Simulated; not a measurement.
# Calculated records

```xyz
2
Lattice="3.124 0.000 0.000 0.000 3.124 0.000 0.000 0.000 3.124" Properties=species:S:1:pos:R:3 pbc="T T T" subject="LaN (model cell, started as CsCl type): phonons and vibrational spectra" method="DFT PBEsol, scalar-relativistic, plane waves, PAW" program="unnamed code" settings_of_one_run="cutoff 420 eV, 12×12×12 k-mesh, 4×4×4 q-mesh, Methfessel-Paxton occupations, smearing width 0.15 eV" cost="5 runs, 4.9 min in all on 4 threads of Arm Neoverse N1, shared host (the runs of this entry)" notes="The structure was built from a prototype and need not be the compound’s stable phase. The program’s warnings: eigensolver not converged and vibrations at or below zero. With no gap, or one that is small against the smearing, the frequencies hang on the k mesh and the smearing, most of all near Kohn anomalies. A semilocal functional can close a gap that the real compound would have, so the metallic treatment may be an artefact of the level. Spin-orbit coupling is left out, which can matter for the heavy elements here. A phonon run warned that its eigensolver left some bands unconverged in a pass. The starting cell was built on a prototype and not taken from a measurement, so the phase need not exist. These are harmonic frequencies at zero temperature: anharmonic shifts, linewidths and thermal expansion are left out." space_group_after_relaxation_within_0p01_a="Pm-3m" volume_per_atom="15.2 Å³" electronic_character="no gap on this mesh" highest_optical_mode_at_the_zone_centre_no_lo_to_term="-287 cm⁻¹" lowest_optical_zone_centre_mode="-287 cm⁻¹" lowest_mode_on_the_q_mesh_acoustic_modes_at_gamma_apart="-287 cm⁻¹" highest_frequency_on_the_path_or_at_a_solved_wavevector="495 cm⁻¹" imaginary_modes_on_the_4x4x4_q_mesh="yes"
La    0.000    0.000    0.000
N     1.562    1.562    1.562
```

[Logs are printed without paths, hosts, clocks, repeated set-up lines and the standing remarks that a program may print on its own settings, such as how far it seeks lower states.]

[Hosts, paths, dates, database ids (printed as entryN), source tags and the programs' standing remarks are cut or masked in the printed files.]
